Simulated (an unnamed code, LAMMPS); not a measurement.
# Amorphous Si (127 atoms): cost and accuracy of settings, part 2 of 2

Aim: see how far forces, energy, pressure and gap of amorphous Si (127 atoms) move when the settings change, and what each change costs.

unnamed code; Kohn-Sham DFT, PBE, PAW (set soft_2), plane waves.

The cell: 127 Si. The quench rate of 10 K/ps far exceeds what a furnace or splat quench reaches. The network of bonds at the start is that of the classical potential that made the cell. Sampling is at Γ alone, for a cell whose shortest periodic width is 14 Å.

So far. Step 9 (Another try, on a changed input): The fault in the input: both a k-mesh and a spacing (kpoints.mp_grid.kspacing = 0.3). The fix is to take out kpoints.mp_grid.kspacing. Step 10 (Other settings): Forces differ from the reference by 11 meV/Å r.m.s., 2.1 % of their size; the pressure by +1.1 GPa.

**12. The reference in detail (continued)**

Valence density in the ab plane at fractional z = 0.170, with atoms of Si within 0.2 Å of it. It is the smooth field of the valence electrons, not physical close to the nuclei.

Values in e/Å³, 13 rows by 16 columns, each cell a mean:
```
0.25 0.15 0.20 0.21 0.21 0.25 0.41 0.36 0.35 0.39 0.28 0.39 0.16 0.09 0.22 0.31
0.07 0.04 0.15 0.30 0.44 0.36 0.34 0.18 0.09 0.11 0.25 0.41 0.27 0.31 0.24 0.21
0.05 0.08 0.25 0.28 0.17 0.25 0.21 0.09 0.10 0.18 0.22 0.32 0.26 0.22 0.18 0.14
0.12 0.20 0.25 0.32 0.22 0.20 0.17 0.14 0.27 0.39 0.21 0.10 0.07 0.07 0.19 0.26
0.22 0.13 0.22 0.38 0.38 0.35 0.18 0.07 0.13 0.16 0.07 0.05 0.11 0.16 0.29 0.39
0.10 0.06 0.05 0.17 0.34 0.29 0.11 0.04 0.09 0.12 0.08 0.16 0.43 0.32 0.15 0.13
0.14 0.16 0.08 0.13 0.28 0.18 0.07 0.13 0.29 0.27 0.09 0.12 0.26 0.18 0.07 0.06
0.26 0.40 0.20 0.13 0.17 0.20 0.24 0.43 0.25 0.35 0.15 0.07 0.10 0.16 0.12 0.09
0.09 0.18 0.14 0.08 0.12 0.36 0.40 0.33 0.26 0.42 0.31 0.31 0.31 0.27 0.22 0.05
0.02 0.04 0.06 0.12 0.26 0.40 0.30 0.10 0.07 0.25 0.28 0.33 0.32 0.31 0.20 0.03
0.02 0.03 0.11 0.30 0.47 0.27 0.11 0.05 0.04 0.10 0.14 0.08 0.12 0.29 0.21 0.05
0.10 0.15 0.33 0.42 0.27 0.17 0.16 0.13 0.06 0.05 0.09 0.09 0.11 0.22 0.29 0.17
0.36 0.36 0.34 0.23 0.09 0.08 0.23 0.33 0.29 0.28 0.31 0.26 0.08 0.09 0.28 0.26
```
Columns run along a (13.8 Å), rows up along b (13.8 Å). Atoms in or near the plane, at fractional coordinates: Si at (0.83, 0.30), Si at (0.65, 0.98), Si at (0.76, 0.85), Si at (0.97, 0.00), Si at (0.53, 0.43), Si at (0.17, 0.72), Si at (0.65, 0.29), Si at (0.30, 0.61).

Löwdin charges run from -0.04 to +0.10 e, about a mean that is the spilled charge alone. Within 0.4 eV of the Fermi level the largest share is Si p (80 % of the projected weight).

**13. Structure statistics**

These statistics describe the geometry on which the runs were made.

Density 2.26 g/cm³, 20.64 Å³ an atom.

Pair distribution function in bins of 0.1 Å:

```
r (Å)  total
 2.15   0.00
 2.25   0.80
 2.35   6.59
 2.45   3.25
 2.55   0.68
 2.65   0.22
 2.75   0.07
 2.85   0.00
 2.95   0.00
 3.05   0.11
 3.15   0.13
 3.25   0.27
 3.35   0.44
 3.45   0.83
 3.55   1.29
 3.65   1.41
 3.75   1.67
 3.85   2.32
 3.95   2.07
 4.05   1.59
 4.15   1.39
 4.25   0.93
 4.35   1.30
 4.45   0.82
 4.55   0.89
 4.65   0.84
 4.75   1.01
 4.85   0.68
 4.95   0.74
 5.05   0.79
 5.15   0.80
 5.25   0.66
 5.35   0.77
 5.45   0.89
 5.55   0.91
 5.65   1.07
 5.75   1.11
 5.85   1.19
 5.95   1.14
 6.05   1.14
 6.15   1.04
 6.25   0.83
 6.35   0.81
 6.45   0.97
```

Bonds by pair of elements; cutoffs follow the first minimum of g(r), held within bounds set by covalent radii, and pairs that aren't listed don't count as bonded:

```
pair A-B  cutoff (Å)  bonds  mean length (Å)  spread (Å)  shortest (Å)  B about A  A about B
   Si-Si        2.88    257             2.40       0.083          2.25       4.05       4.05
```

How many atoms have how many bonded neighbours:

```
element  mean    4  5
     Si  4.05  121  6
```

Bond angles, per cent of each kind in bins of 5°:

```
angle (°)  Si-Si-Si
    50–55       0.1
    55–60       0.3
    60–65       0.3
    65–70       0.1
    70–75       0.1
    75–80       1.1
    80–85       0.8
    85–90       3.9
    90–95       6.0
   95–100      10.7
  100–105      13.6
  105–110      16.8
  110–115      18.3
  115–120       9.4
  120–125       8.4
  125–130       5.6
  130–135       2.0
  135–140       1.5
  140–145       0.4
  145–150       0.0
  150–155       0.1
  155–160       0.1
  160–165       0.1
  165–170       0.0
  170–175       0.1
```

Bond angles (no mean is given where the spread exceeds 20°):

```
   angle  count  mean (°)  spread (°)
Si-Si-Si    786       109        13.1
```

Bond length by coordination (bonds to H left out):

```
element  coordination  atoms  mean bond length (Å)
     Si             4    121                  2.39
     Si             5      6                  2.49
```

Rings of the network by King's shortest-path rule, up to 12 atoms, one path for each pair of neighbours; H, halogens, alkali and alkaline-earth atoms are left out, and the last column divides by all other atoms, bonded or not:

```
ring size (atoms)  rings  per network atom
                3      2             0.016
                4      3             0.024
                5     59             0.465
                6    112             0.882
                7     56             0.441
                8      4             0.031
```

The first peak of g(r) lies near 2.4 Å. With the cutoffs above, 95 % of Si atoms have 4 bonded neighbours. The Si-Si-Si angle averages 109° with a spread of 13°. Bonds at Si atoms with 4 neighbours average 2.39 Å, against 2.49 Å at those with 5. Rings of 6 atoms are the most common (47 % of those counted); sizes run from 3 to 8.

Local excerpt of 8 atoms (numbers count through the whole input) about Si108, which has 5 bonded neighbours where the commonest count for Si is 4; x, y, z are measured from there.

```
 atom      x      y      z  distance (Å)  bonds  Löwdin charge (e)     Fx     Fy  Fz (eV/Å)
Si108   0.00   0.00   0.00          0.00      5               0.06  -0.05   0.07       0.74
  Si4   1.01   1.31  -1.57          2.28      4               0.05   0.30  -0.06      -0.66
Si120  -1.14  -1.40  -1.45          2.32      4               0.04  -0.46  -0.69      -0.93
 Si52   1.37  -1.74   0.90          2.39      4               0.04   0.08  -0.63      -0.54
 Si97  -2.19   0.96   0.83          2.53      4              -0.01   0.11  -0.21       0.13
 Si62   1.27   1.32   1.79          2.56      4              -0.01   0.13   0.61       0.65
 Si35  -0.90   1.77   2.61          3.28      4               0.05  -0.29  -0.12       0.32
Si103   0.93  -2.20  -2.30          3.32      4               0.05   0.08  -0.06      -0.17
```

The column of bonds counts only the pairs Si-Si within 2.88 Å; other neighbours, such as metal atoms beside each other in a compound, aren't counted, and periodic images can show an atom twice.

**14. Summary of results**

| Quantity | Value |
| --- | --- |
| free energy per atom | -635.5601 eV/atom |
| pressure | -0.6001 GPa |
| r.m.s. force component | 0.5061 eV/Å |
| spacing of highest filled and lowest empty level | 0.0759 eV |
| wall time of the 5 DFT runs | 4.8 min |

In words: Changes of model move the forces as follows: hamiltonian.xc = "revpbe" and scf.mixing.preconditioner = "kerker_dos" (2.1 %), functional PBEsol (3.5 %), functional LDA (6.8 %) and functional r2SCAN (500 eV) (13 %). No finished run tests a higher cutoff or a denser k-mesh on its own, so convergence there is open.

The highest filled and lowest empty levels lie only 0.076 eV apart (at Γ alone), which on so few k-points needn't be a gap. With the cutoffs above, 95 % of Si atoms have 4 bonded neighbours.

**Limits.** The force components of 0.51 eV/Å r.m.s. reflect the temperature of the frame as well as the gap between the generating potential and DFT. The pressure of a single frame lacks the kinetic term.

Calculation beside experiment:

```
             quantity  measured  this cell  difference  method of the measurement
number of Si about Si       3.9       4.05      +3.8 %          X-ray diffraction
```

The cell differs from the measured neighbour counts by up to 3.8 %. The network comes from the model that made the cell; DFT did not move the atoms, so distances and counts test that model. Our coordination numbers hang on a cutoff, and experiments count neighbours in their own ways.

Wall times in the study that this comes from, which may hold more runs than are used here (Si, 127 atoms), on shared hosts:

| program | run | level | k-mesh | cutoff | hardware | wall time |
| --- | --- | --- | --- | --- | --- | --- |
| unnamed code | SCF and DOS | PBE | 1×1×1 | 420 eV | 4 threads of Arm Neoverse V2 | 47 s |
| unnamed code | SCF and DOS | r2SCAN | 1×1×1 | 500 eV | 4 threads of Arm Neoverse V2 | 1.9 min |
| unnamed code | SCF and DOS | LDA | 1×1×1 | 420 eV | 4 threads of Arm Neoverse V2 | 39 s |
| unnamed code | SCF and DOS | PBEsol | 1×1×1 | 420 eV | 4 threads of Arm Neoverse V2 | 42 s |
| unnamed code | SCF and DOS | revPBE | 1×1×1 | 420 eV | 4 threads of Arm Neoverse V2 | 48 s |

[Logs are printed without paths, hosts, clocks, repeated set-up lines and the standing remarks that a program may print on its own settings, such as how far it seeks lower states.]

[Hosts, paths, dates, database ids (printed as entryN), source tags and the programs' standing remarks are cut or masked in the printed files.]
